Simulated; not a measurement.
# Calculated records

**Supercells of (17,17) 2H-MoS2 nanotube (306 atoms): plane waves and support functions**

The cell holds 306 atoms: 102 Mo and 204 S. Cell: a = 44.685 Å, b = 44.732 Å, c = 9.480 Å, α = 90.0°, β = 90.0°, γ = 90.0°. It derives from MoS2 (2H-MoS2). 2H-MoS2 sheet (a = 3.16 A) rolled into an (17,17) tube of diameter 29.62 A, 3 periods, 12 A of vacuum; every coordinate displaced by a Gaussian of 0.02 A. Vacuum lies along a and b. The structure's axis is c.

| Quantity | Value |
| --- | --- |
| method | Kohn-Sham DFT, PBE+D4, PAW (set soft_2), plane waves (and 1 further level or step) |
| program | unnamed code |
| settings of one run | cutoff 420 eV, 1×1×4 k-mesh, Gaussian occupations, smearing width 0.025 eV, threads 32, outputs asked (dos, eigenvalues, forces, populations), repeats 1×1×1, PAW set soft 2 |
| cost | 6 runs, 4.7 min in all on 1 × NVIDIA GB200 with 32 threads of Arm Neoverse V2, shared host (the runs of this entry) |
| notes | The program’s warnings: slots ram shed. Filled and empty levels are parted by 1.66 eV (on the run’s k-points); a semilocal functional tends to put such gaps too low. The geometry was built by rule, was displaced at random and isn’t relaxed at this level: its force components are 0.50 eV/Å r.m.s. Beside vacuum, support functions can miss their usual error bounds without a warning. |
| free energy per atom | -2254.5307 eV/atom |
| r.m.s. force component | 0.5031 eV/Å |
| spacing of highest filled and lowest empty level | 1.664 eV |
| wall time of the 6 DFT runs | 4.7 min |

With support functions, the time grows as the 1.8 power of the atom count between the two largest sizes, 1224 and 2142 atoms. At equal size the support functions lie 0.73 meV/atom below plane waves, likely because their grid holds more waves than 420 eV; no run tests this.

[Hosts, paths, dates, database ids (printed as entryN), source tags and the programs' standing remarks are cut or masked in the printed files.]
